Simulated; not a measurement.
# VCuSn in the AlB2 type: lattice stability ahead of a resistivity run

The plan: relax VCuSn in the AlB2 type, check its phonons, and, if the lattice is stable, compute its Eliashberg function and ρ(T).

Program: an electronic-structure code. Level of theory: DFT PBE, scalar-relativistic, plane waves, PAW; PAW set soft_1. Results are calculated unless marked as measured.

The structure was built from a prototype and need not be the compound's stable phase.

### Step 1. The structure

It takes space group P-6m2 (No. 187, hexagonal). The conventional cell has a = 3.866 Å, b = 3.866 Å, c = 4.059 Å, α = 90.00°, β = 90.00°, γ = 120.00°. Nearest to V lie 6 Sn at 3.02 Å and 6 Cu at 3.02 Å. Nearest to Sn lie 3 Cu at 2.23 Å and 6 V at 3.02 Å. Nearest to Cu lie 3 Sn at 2.23 Å and 6 V at 3.02 Å. Farther neighbours are not listed.

### Step 2. Rough relaxation

Large forces or a large pressure at the start call for a first relaxation with loose thresholds.

input.yaml

```yaml
crystal:
  lattice:
    - [3.86579, 0.0, 0.0]
    - [-1.93289, 3.34787, 0.0]
    - [0.0, 0.0, 4.05908]
  atoms:
    - { symbol: V, position: [0.0, 0.0, 0.0] }
    - { symbol: Sn, position: [0.33333333, 0.66666667, 0.5] }
    - { symbol: Cu, position: [0.66666667, 0.33333333, 0.5] }
kpoints:
  mp_grid: { grid: [6, 6, 6] }
hamiltonian:
  xc: pbe
  pseudopotentials: { kind: paw, paw: { folder: soft_1 } }
scf:
  occupations: { method: gaussian, width: 0.1 }
output:
  forces: true
  stress: true
  eigenvalues: true
relax:
  adjacent_minimum: "off"
  f_tol: 0.05
  max_steps: 80
  cell: { stress_tol: 0.5 }
```

Started as:

```
> dft run input.yaml --threads 4 --pin off --max-ram 12288MiB --backend cpu --events-out ev --progress --plain --runs-dir out
```

Numbers of over 12 decimals in the logs are rounded to 6 here.

The program printed:

```text
The last accepted step is kept in <dir> (removed where the run ends without a failure and the disk answers)
Engine: dft, aarch64-unknown-linux-gnu
Pseudopotentials: kind: paw
Pseudopotential: V, paw, valence charge 13, recommended cutoff 420 eV (normal), soft_1/V.paw
Pseudopotential: Sn, paw, valence charge 14, recommended cutoff 420 eV (normal), soft_1/Sn.paw
Pseudopotential: Cu, paw, valence charge 19, recommended cutoff 420 eV (normal), soft_1/Cu.paw
Functional definition: PBE
  parameter kappa = 0.804
  parameter beta = 0.066725
  exchange = pbe_x(kappa = kappa, mu = beta*pi^2/3)
  correlation = pbe_c(beta = beta)
Crystal: 3 atoms, lattice volume = 52.533 Å³
Basis set: ecut = 420 eV, 1033 PW (Γ), exchange–correlation on 54×54×60 points (8 copies of the dense FFT grid, shifted against one another)
Bands: 28, of which v1, the nominal top of the filled ones, is band 23 counted from 1 (22 counted from 0)
Symmetry: 12 space group operations
Space group: P-6m2 (ITA 187), of the structure as read, at distance tolerance 3.7e-5 Å
k-points: 28 of 216 (time reversal used)
Non-local potential: V, projectors of the file, l = 0: 3, l = 1: 2, l = 2: 3, l = 3: 1
Non-local potential: Sn, projectors of the file, l = 0: 2, l = 1: 2, l = 2: 2, l = 3: 1
Non-local potential: Cu, projectors of the file, l = 0: 3, l = 1: 2, l = 2: 3, l = 3: 1
PAW form: soft (Blöchl's): semilocal exchange-correlation on the pseudo side does not see the compensation charge
PAW one-centre angular grid: V, 590 points (default); XC on 64 Gauss nodes
PAW one-centre angular grid: Sn, 590 points (default); XC on 64 Gauss nodes
PAW one-centre angular grid: Cu, 590 points (default); XC on 64 Gauss nodes
Initial density: superposition of atomic densities (chi_scale 0.1, normalization cell, long waves kept (reshape's long-wave potential 0.00 eV rms))
Initial wavefunctions: pseudopotential atomic-orbital guess
Functional: x = pbe(κ = 0.804, μ = 0.219515), c = pbe(β = 0.066725)
SCF iter   1: F=—  HF=-15563.574656 eV  |F-HF|=—  |Δ(HF+E_count)|=         —  Δρ=4.96e-1  dr2=1.23e2  ethr=3.10e-3  ⟨swp⟩=5.9  Hψ=2989  notcnv=0
preconditioner: auto → Kerker (q_TF=auto, 2.669 Å⁻¹)  [metal: Δε(μ)=0.027 eV  Ē_g=10.093 eV  σ=0.100 eV  W_gap=0.15  n_scr=20 (ndim 8)  ℏωp=28.1 eV  f_vac=0.000  D(μ)=5.98/eV (n_scr^D=82)]
SCF iter   2: F=—  HF=-15561.429515 eV  |F-HF|=—  |Δ(HF+E_count)|=    2.15e0  Δρ=2.90e-1  dr2=4.59e1  ethr=3.10e-3  ⟨swp⟩=2.0  Hψ=1353  notcnv=0
SCF iter   3: F=—  HF=-15560.128386 eV  |F-HF|=—  |Δ(HF+E_count)|=    1.30e0  Δρ=1.44e-1  dr2=1.16e1  ethr=3.10e-3  ⟨swp⟩=2.0  Hψ=1128  notcnv=0
SCF iter   4: F=—  HF=-15559.632985 eV  |F-HF|=—  |Δ(HF+E_count)|=   4.95e-1  Δρ=7.82e-2  dr2=3.73e0  ethr=3.10e-3  ⟨swp⟩=2.0  Hψ=1119  notcnv=0
SCF iter   5: F=—  HF=-15559.368389 eV  |F-HF|=—  |Δ(HF+E_count)|=   2.65e-1  Δρ=3.53e-2  dr2=7.84e-1  ethr=3.10e-3  ⟨swp⟩=2.0  Hψ=923  notcnv=0
SCF iter   6: F=—  HF=-15559.283727 eV  |F-HF|=—  |Δ(HF+E_count)|=   8.47e-2  Δρ=1.07e-2  dr2=6.27e-2  ethr=1.70e-3  ⟨swp⟩=2.0  Hψ=1076  notcnv=0  defer=2
SCF iter   7: F=—  HF=-15559.274352 eV  |F-HF|=—  |Δ(HF+E_count)|=   9.38e-3  Δρ=2.77e-3  dr2=5.85e-3  ethr=1.36e-4  ⟨swp⟩=2.1  Hψ=983  notcnv=0  defer=2
SCF iter   8: F=—  HF=-15559.273941 eV  |F-HF|=—  |Δ(HF+E_count)|=   4.10e-4  Δρ=2.02e-3  dr2=2.20e-3  ethr=1.27e-5  ⟨swp⟩=2.0  Hψ=1062  notcnv=0  defer=2
SCF iter   9: F=—  HF=-15559.273863 eV  |F-HF|=—  |Δ(HF+E_count)|=   7.79e-5  Δρ=1.14e-3  dr2=5.08e-4  ethr=4.78e-6  ⟨swp⟩=1.0  Hψ=815  notcnv=0  defer=2
SCF iter  10: F=—  HF=-15559.273814 eV  |F-HF|=—  |Δ(HF+E_count)|=   4.91e-5  Δρ=7.06e-4  dr2=2.55e-4  ethr=1.10e-6  ⟨swp⟩=1.4  Hψ=796  notcnv=0  defer=2
SCF iter  11: F=—  HF=-15559.273782 eV  |F-HF|=—  |Δ(HF+E_count)|=   3.24e-5  Δρ=1.17e-4  dr2=7.07e-6  ethr=5.54e-7  ⟨swp⟩=2.0  Hψ=889  notcnv=0  defer=2
SCF iter  12: F=—  HF=-15559.273781 eV  |F-HF|=—  |Δ(HF+E_count)|=   5.32e-7  Δρ=2.65e-5  dr2=4.18e-7  ethr=1.54e-8  ⟨swp⟩=2.0  Hψ=1010  notcnv=0  defer=2
SCF iter  13: F=-15559.273781 eV  HF=-15559.273781 eV  |F-HF|=1.29e-8  |Δ(HF+E_count)|=   6.38e-8  Δρ=6.92e-6  dr2=2.33e-8  ethr=2.17e-10  ⟨swp⟩=5.3  Hψ=2664  notcnv=0
SCF 1 converged in 13 iterations: F = -15559.273781 eV  dr2 = 2.33e-8
  greatest PAW one-centre occupation: 0.999 electrons in one spin orbital (limit 2), on the Cu atom at site 2 (counted from 0), in its partial waves of l = 0
relax step   1: F+E_penalty+E_count = -15559.27378128 eV  Δ(F+E_penalty+E_count) = +0.000e0 eV  max|allowed force component| = 8.018e-17 eV/Å  Δτ_max = 0.0000 Å  P = +10.948 GPa  Ω = 52.533 Å³  (13 SCF iters, dr2 threshold 1.00e-7 eV, accepted)
Crystal: 3 atoms, lattice volume = 53.506 Å³
Basis set: ecut = 420 eV, 1057 PW (Γ), exchange–correlation on 54×54×60 points (8 copies of the dense FFT grid, shifted against one another)
Initial density: handed on by an earlier stage of this run
Initial wavefunctions: those handed on with the density
iter 1 solved again at ethr=3.77e-5 eV; its pass at ethr=3.10e-3 eV (dr2=1.73e-2 eV) is discarded
SCF iter   1: F=—  HF=-15559.993087 eV  |F-HF|=—  |Δ(HF+E_count)|=         —  Δρ=7.07e-3  dr2=1.85e-2  ethr=3.77e-5  ⟨swp⟩=1.9  Hψ=4098  notcnv=0
preconditioner: auto → Kerker (q_TF=auto, 2.660 Å⁻¹)  [metal: Δε(μ)=0.020 eV  Ē_g=11.185 eV  σ=0.100 eV  W_gap=0.11  n_scr=20 (ndim 8)  ℏωp=27.8 eV  f_vac=0.000  D(μ)=2.69/eV (n_scr^D=20)]
SCF iter   2: F=—  HF=-15559.990743 eV  |F-HF|=—  |Δ(HF+E_count)|=   2.34e-3  Δρ=2.84e-3  dr2=4.49e-3  ethr=3.77e-5  ⟨swp⟩=2.0  Hψ=906  notcnv=0
SCF iter   3: F=—  HF=-15559.990708 eV  |F-HF|=—  |Δ(HF+E_count)|=   3.43e-5  Δρ=1.24e-3  dr2=1.02e-3  ethr=9.77e-6  ⟨swp⟩=2.0  Hψ=941  notcnv=0
SCF iter   4: F=—  HF=-15559.990633 eV  |F-HF|=—  |Δ(HF+E_count)|=   7.50e-5  Δρ=8.03e-4  dr2=3.53e-4  ethr=2.22e-6  ⟨swp⟩=2.0  Hψ=1013  notcnv=0
SCF iter   5: F=—  HF=-15559.990570 eV  |F-HF|=—  |Δ(HF+E_count)|=   6.37e-5  Δρ=1.89e-4  dr2=1.34e-5  ethr=7.68e-7  ⟨swp⟩=2.1  Hψ=972  notcnv=0
SCF iter   6: F=—  HF=-15559.990566 eV  |F-HF|=—  |Δ(HF+E_count)|=   3.36e-6  Δρ=8.07e-5  dr2=3.56e-6  ethr=2.92e-8  ⟨swp⟩=2.0  Hψ=1070  notcnv=0
SCF iter   7: F=—  HF=-15559.990567 eV  |F-HF|=—  |Δ(HF+E_count)|=   6.28e-7  Δρ=2.59e-5  dr2=5.52e-7  ethr=7.75e-9  ⟨swp⟩=2.0  Hψ=1055  notcnv=0
SCF iter   8: F=-15559.990567 eV  HF=-15559.990567 eV  |F-HF|=6.12e-8  |Δ(HF+E_count)|=   1.91e-7  Δρ=8.08e-6  dr2=5.83e-8  ethr=6.52e-10  ⟨swp⟩=5.2  Hψ=3034  notcnv=0
SCF 2 converged in 8 iterations: F = -15559.990567 eV  dr2 = 5.83e-8
[...]
[... from here on, the SCF cycles and remarks between the steps are left out ...]
relax step   4: F+E_penalty+E_count = -15560.66976642 eV  Δ(F+E_penalty+E_count) = -2.911e-1 eV  max|allowed force component| = 5.551e-17 eV/Å  Δτ_max = 0.0000 Å  P = +0.437 GPa  Ω = 51.352 Å³  energy of the carried Pulay correction = +2.855e-4 eV  (9 SCF iters, dr2 threshold 3.00e-7 eV, accepted)
relax step   5: F+E_penalty+E_count = -15560.89781092 eV  Δ(F+E_penalty+E_count) = -2.280e-1 eV  max|allowed force component| = 1.480e-16 eV/Å  Δτ_max = 0.0000 Å  P = +0.803 GPa  Ω = 49.904 Å³  energy of the carried Pulay correction = +8.220e-4 eV  (9 SCF iters, dr2 threshold 3.00e-7 eV, accepted)
relax step   6: F+E_penalty+E_count = -15561.10716617 eV  Δ(F+E_penalty+E_count) = -2.094e-1 eV  max|allowed force component| = 1.943e-16 eV/Å  Δτ_max = 0.0000 Å  P = +1.245 GPa  Ω = 48.544 Å³  energy of the carried Pulay correction = +1.337e-3 eV  (8 SCF iters, dr2 threshold 3.00e-7 eV, accepted)
relax step   7: F+E_penalty+E_count = -15561.19237952 eV  Δ(F+E_penalty+E_count) = -8.521e-2 eV  max|allowed force component| = 8.635e-17 eV/Å  Δτ_max = 0.0000 Å  P = +2.343 GPa  Ω = 47.353 Å³  energy of the carried Pulay correction = +1.792e-3 eV  (6 SCF iters, dr2 threshold 3.00e-7 eV, accepted)
relax step   8: F+E_penalty+E_count = -15561.19849373 eV  Δ(F+E_penalty+E_count) = -6.114e-3 eV  max|allowed force component| = 1.634e-16 eV/Å  Δτ_max = 0.0000 Å  P = +0.424 GPa  Ω = 48.055 Å³  energy of the carried Pulay correction = +1.492e-3 eV  (6 SCF iters, dr2 threshold 3.00e-7 eV, accepted)
relax step   9: F+E_penalty+E_count = -15561.19864047 eV  Δ(F+E_penalty+E_count) = -1.467e-4 eV  max|allowed force component| = 1.079e-16 eV/Å  Δτ_max = 0.0000 Å  P = -0.004 GPa  Ω = 48.202 Å³  energy of the carried Pulay correction = +1.428e-3 eV  (6 SCF iters, dr2 threshold 3.00e-7 eV, accepted)
relax step  10: F+E_penalty+E_count = -15561.21549667 eV  Δ(F+E_penalty+E_count) = -1.686e-2 eV  max|allowed force component| = 1.049e-16 eV/Å  Δτ_max = 0.0000 Å  P = +0.639 GPa  Ω = 48.202 Å³  stress off target by 9.71e-1 GPa  SCF on the basis re-selected at this cell (its energy is not comparable with the rows above)  (6 SCF iters)
relax step  11: F+E_penalty+E_count = -15561.21638303 eV  Δ(F+E_penalty+E_count) = -8.864e-4 eV  max|allowed force component| = 3.701e-17 eV/Å  Δτ_max = 0.0000 Å  P = +0.058 GPa  Ω = 48.402 Å³  energy of the carried Pulay correction = -9.094e-5 eV  (6 SCF iters, dr2 threshold 3.00e-7 eV, accepted)
iter 1 solved again at ethr=4.51e-8 eV; its pass at ethr=3.10e-3 eV (dr2=2.07e-5 eV) is discarded
SCF iter   1: F=—  HF=-15561.216445 eV  |F-HF|=—  |Δ(HF+E_count)|=         —  Δρ=7.79e-6  dr2=5.99e-9  ethr=4.51e-8  ⟨swp⟩=3.9  Hψ=5316  notcnv=0
preconditioner: auto → none  [metal: Δε(μ)=0.024 eV  Ē_g=11.578 eV  σ=0.100 eV  W_gap=0.13  n_scr=8 (ndim 8)  ℏωp=29.2 eV  f_vac=0.000  D(μ)=3.87/eV (n_scr^D=44)]
SCF iter   2: F=—  HF=-15561.216461 eV  |F-HF|=—  |Δ(HF+E_count)|=   1.67e-5  Δρ=7.23e-6  dr2=1.14e-8  ethr=1.30e-11  ⟨swp⟩=2.8  Hψ=1596  notcnv=0
SCF iter   3: F=—  HF=-15561.216461 eV  |F-HF|=—  |Δ(HF+E_count)|=   5.60e-9  Δρ=5.04e-6  dr2=7.03e-9  ethr=1.30e-11  ⟨swp⟩=2.0  Hψ=1428  notcnv=0
iter 4 did not close the SCF: its close was put off for the readings that it lacked (scf_convergence_deferred on its scf_iter line)
SCF iter   4: F=-15561.216461 eV  HF=-15561.216461 eV  |F-HF|=9.09e-12  |Δ(HF+E_count)|=   1.79e-9  Δρ=3.71e-7  dr2=3.91e-11  ethr=1.30e-11  ⟨swp⟩=2.0  Hψ=1365  notcnv=0
iter 5 did not close the SCF: its close was put off for the readings that it lacked (scf_convergence_deferred on its scf_iter line)
SCF iter   5: F=-15561.216461 eV  HF=-15561.216461 eV  |F-HF|=3.64e-12  |Δ(HF+E_count)|=  1.82e-11  Δρ=1.58e-7  dr2=8.16e-12  ethr=1.00e-12  ⟨swp⟩=1.0  Hψ=784  notcnv=0
iter 6 did not close the SCF: its close was put off for the readings that it lacked (scf_convergence_deferred on its scf_iter line)
SCF iter   6: F=-15561.216461 eV  HF=-15561.216461 eV  |F-HF|=3.64e-12  |Δ(HF+E_count)|=  3.64e-12  Δρ=3.38e-8  dr2=3.21e-13  ethr=1.00e-12  ⟨swp⟩=1.0  Hψ=784  notcnv=0
iter 7 did not close the SCF: its close was put off for the readings that it lacked (scf_convergence_deferred on its scf_iter line)
SCF iter   7: F=-15561.216461 eV  HF=-15561.216461 eV  |F-HF|=0.00e0  |Δ(HF+E_count)|=    0.00e0  Δρ=4.32e-9  dr2=5.68e-15  ethr=1.00e-12  ⟨swp⟩=1.0  Hψ=784  notcnv=0
SCF iter   8: F=-15561.216461 eV  HF=-15561.216461 eV  |F-HF|=0.00e0  |Δ(HF+E_count)|=    0.00e0  Δρ=1.19e-9  dr2=3.79e-16  ethr=1.00e-12  ⟨swp⟩=1.0  Hψ=1680  notcnv=0
SCF 12 converged in 8 iterations: F = -15561.216461 eV  dr2 = 3.79e-16
relax step  12: F+E_penalty+E_count = -15561.21646135 eV  Δ(F+E_penalty+E_count) = -7.832e-5 eV  max|allowed force component| = 2.467e-17 eV/Å  Δτ_max = 0.0000 Å  P = +0.058 GPa  Ω = 48.402 Å³  stress off target by 1.03e-1 GPa  SCF on the basis re-selected at this cell (its energy is not comparable with the rows above)  (8 SCF iters)
basis re-selected at this cell: Δ(F+E_penalty+E_count) = -7.832e-5 eV, ΔP = -0.000 GPa vs the last step (what re-selecting the basis moved, of the pressure what is left beyond the Pulay correction that the steps carried, after the strain that the cell walked since its last selection, with what the two solves' SCF thresholds leave and, on support functions, any second-order correction that the steps lacked; it is no m [...]
SCF converged after 8 iterations
Free energy (F): -15561.216461 eV
Harris-Foulkes:  -15561.216461 eV  (|F-HF|=0.00e0)
Internal energy: -15561.197134 eV  (E = F + TS)
E sigma→0 (E₀):  -15561.206798 eV
Entropy (-TS):   -0.019327 eV (-6.442 meV/atom)
Fermi energy:    15.322788 eV
--- Per-component energies (eV) ---
  E_band       = -586.245403
  E_kinetic    = 726.388615
  E_local      = -7012.286219  (includes V_loc(G=0)·N_el)
  E_nonlocal   = 1117.770457
  E_hartree    = 3088.235605
  E_xc         = -309.546476
  E_vxc        = -314.589766  (∫ρ·V_xc dr)
  E_paw        = -7311.844657  (= ΣΔE_a)
  E_vpaw       = -1280.001905  (= ΣTr[D̂ρ^β])
  E_aug_tail   = 0.002207  (compensation charges beyond the density's cutoff)
  E_ewald      = -5859.916667
  E_smearing   = -0.019327  (= −TS)
  E_closure    = -0.000000  (closes the sum)
  Σ components = -15561.216461   (vs F -15561.216461, Δ=0.00e0)
--- Forces (eV/Å), atoms counted from 1 ---
  atom   1  V      0.00000000     0.00000000     0.00000000
  atom   2  Sn     0.00000000     0.00000000     0.00000000
  atom   3  Cu     0.00000000    -0.00000000     0.00000000
  max |Σ_I F_I| component: 1.02e-16 eV/Å
--- Stress (GPa, compression-positive) ---
        0.103102      -0.000000       0.000000
       -0.000000       0.103102       0.000000
        0.000000       0.000000      -0.032638
  P = ⅓ Tr σ = 0.0579 GPa (0.579 kbar)
--- Band table (eV; the first three rows and the last of 28) ---
  k-point 0: bands = [... 19 lower, 13.2165, 13.2165, 13.9396, 16.3218, 16.3552, 16.3552, 17.6985, 17.6985, ... 1 higher]
  k-point 1: bands = [... 19 lower, 13.6949, 13.6949, 14.3087, 15.6224, 15.6224, 16.5931, 18.5573, 18.5573, ... 1 higher]
  k-point 2: bands = [... 19 lower, 13.6330, 14.7365, 14.7365, 14.8972, 14.8972, 17.0963, 17.5707, 18.4579, ... 1 higher]
  k-point 27: bands = [... 19 lower, 12.7402, 13.4171, 13.4328, 14.2266, 16.0477, 16.5362, 16.5480, 16.6390, ... 1 higher]
--- Relaxed structure (10 steps of the walk, 10 accepted, 2 SCFs on fresh bases) ---
  F+E_penalty+E_count = -15561.21646135 eV   max|allowed force component| = 2.467e-17 eV/Å   (the final SCF, on the basis selected at the relaxed cell)
  cell:  # Å, volume = 48.4020 Å³
    - [4.388736, -3.277259008054232e-6, 0.0]
    - [-2.194365, 3.800759, 0.0]
    - [0.0, 0.0, 2.901707]
  atoms:
    - { symbol: V, position: [0, 0, 0.0] }
    - { symbol: Sn, position: [0.333333, 0.666667, 0.5] }
    - { symbol: Cu, position: [0.666667, 0.333333, 0.5] }
```

The job ended after 30 s (4 threads of Arm Neoverse N1, shared host; peak memory 0.42 GiB).

This run has no spin polarisation, although V can carry a moment.

Relaxation path:

| step | energy less that of the first step (eV) | largest force component (eV/Å) | pressure (GPa) | volume (Å³) |
| --- | --- | --- | --- | --- |
| 1 | 0.0000 | 0.0000 | 10.95 | 52.53 |
| 2 | -0.7168 | 0.0000 | 2.93 | 53.51 |
| 3 | -1.1049 | 0.0000 | 0.95 | 52.64 |
| 4 | -1.3960 | 0.0000 | 0.44 | 51.35 |
| 5 | -1.6240 | 0.0000 | 0.80 | 49.90 |
| 6 | -1.8334 | 0.0000 | 1.24 | 48.54 |
| 7 | -1.9186 | 0.0000 | 2.34 | 47.35 |
| 8 | -1.9247 | 0.0000 | 0.42 | 48.06 |
| 9 | -1.9249 | 0.0000 | 0.00 | 48.20 |
| 10* | -1.9417 | 0.0000 | 0.64 | 48.20 |
| 11 | -1.9426 | 0.0000 | 0.06 | 48.40 |
| 12* | -1.9427 | 0.0000 | 0.06 | 48.40 |

Relaxation steps marked * repeat the geometry before them on a plane-wave basis chosen anew for their cell, so energy and pressure can jump there.

Forces are held to the 12 operations that the run works with; a distortion that breaks them can't arise in this run.

| cell as run | before | after | change |
| --- | --- | --- | --- |
| a (Å) | 3.866 | 4.389 | +13.5 % |
| b (Å) | 3.866 | 4.389 | +13.5 % |
| c (Å) | 4.059 | 2.902 | -28.5 % |
| volume (Å³/atom) | 17.51 | 16.13 | -7.9 % |

Final coordinates:

```xyz
3
Lattice="4.3887 0.0000 0.0000 -2.1944 3.8008 0.0000 0.0000 0.0000 2.9017" Properties=species:S:1:pos:R:3 pbc="T T T"
V     0.0000    0.0000    0.0000
Sn    0.0000    2.5338    1.4509
Cu    2.1944    1.2669    1.4509
```

Numbers from this step:

```yaml
pressure: 0.05786 GPa
volume_per_atom: 16.13 Å³/atom
metallic_on_mesh: yes
gap_on_the_k_mesh: 0 eV
```

The largest force is now zero by symmetry and the largest stress component 0.10 GPa.

### Step 3. Relaxation

The structure is brought to rest under this functional.

input.yaml, the sections that differ from step 2:

```yaml
crystal:
  lattice:
    - [4.3887363835, -3.2773e-06, 0.0]
    - [-2.1943653535, 3.8007588372, 0.0]
    - [0.0, 0.0, 2.9017072987]
  atoms:
    - { symbol: V, position: [0.0, 0.0, 0.0] }
    - { symbol: Sn, position: [0.3333333333, 0.6666666667, 0.5] }
    - { symbol: Cu, position: [0.6666666667, 0.3333333333, 0.5] }
kpoints:
  mp_grid: { grid: [9, 9, 10] }
relax:
  adjacent_minimum: "off"
  f_tol: 0.005
  max_steps: 80
  cell: { stress_tol: 0.05 }
# hamiltonian, scf, output: as in step 2
```

The program printed:

```text
[the first part of the log is left out]
  E_vxc        = -314.567095  (∫ρ·V_xc dr)
  E_paw        = -7311.912718  (= ΣΔE_a)
  E_vpaw       = -1280.127900  (= ΣTr[D̂ρ^β])
  E_aug_tail   = 0.002214  (compensation charges beyond the density's cutoff)
  E_ewald      = -5858.635559
  E_smearing   = -0.019841  (= −TS)
  E_closure    = -0.000000  (closes the sum)
  Σ components = -15561.215764   (vs F -15561.215764, Δ=0.00e0)
[...]
--- Stress (GPa, compression-positive) ---
        0.011051      -0.000000       0.000000
       -0.000000       0.011051       0.000000
        0.000000       0.000000       0.001700
  P = ⅓ Tr σ = 0.0079 GPa (0.079 kbar)
--- Band table (eV; the first three rows and the last of 72) ---
[...]
--- Relaxed structure (3 steps of the walk, 3 accepted, 1 SCFs on fresh bases) ---
[...]
cell:  # Å, volume = 48.4269 Å³
    - [4.387402, -3.2763179690371942e-6, 0.0]
    - [-2.193698, 3.799603, 0.0]
    - [0.0, 0.0, 2.904965]
  atoms:
    - { symbol: V, position: [0, 0, 0.0] }
    - { symbol: Sn, position: [0.333333, 0.666667, 0.500000] }
    - { symbol: Cu, position: [0.666667, 0.333333, 0.500000] }
```

Run time: 22 s. Hardware: 4 threads; peak memory 0.48 GiB.

Step by step:

| step | energy less that of the first step (eV) | largest force component (eV/Å) | pressure (GPa) | volume (Å³) |
| --- | --- | --- | --- | --- |
| 1 | 0.0000 | 0.0000 | 0.06 | 48.40 |
| 2 | 0.0000 | 0.0000 | -0.10 | 48.47 |
| 3 | 0.0000 | 0.0000 | 0.01 | 48.43 |
| 4 | 0.0000 | 0.0000 | 0.01 | 48.43 |

The log counts 1 steps on a newly chosen plane-wave basis, not all of them marked here; energy and pressure can jump at such steps.

| conventional cell, symmetrised | before | after | change |
| --- | --- | --- | --- |
| a (Å) | 4.389 | 4.387 | -0.0 % |
| b (Å) | 4.389 | 4.387 | -0.0 % |
| c (Å) | 2.902 | 2.905 | +0.1 % |
| volume (Å³/atom) | 16.13 | 16.14 | +0.1 % |

The relaxed structure:

```xyz
3
Lattice="4.3874 0.0000 0.0000 -2.1937 3.7996 0.0000 0.0000 0.0000 2.9050" Properties=species:S:1:pos:R:3 pbc="T T T"
V     0.0000    0.0000    0.0000
Sn    0.0000    2.5331    1.4525
Cu    2.1937    1.2665    1.4525
```

Numbers from this step:

```yaml
pressure: 0.007934 GPa
volume_per_atom: 16.14 Å³/atom
```

The largest force is now zero by symmetry and the largest stress component 0.011 GPa.

(Continued in part 2 of 3.)

[Logs are printed without paths, hosts, clocks, repeated set-up lines and the standing remarks that a program may print on its own settings, such as how far it seeks lower states.]

[Hosts, paths, dates, database ids (printed as entryN), source tags and the programs' standing remarks are cut or masked in the printed files.]
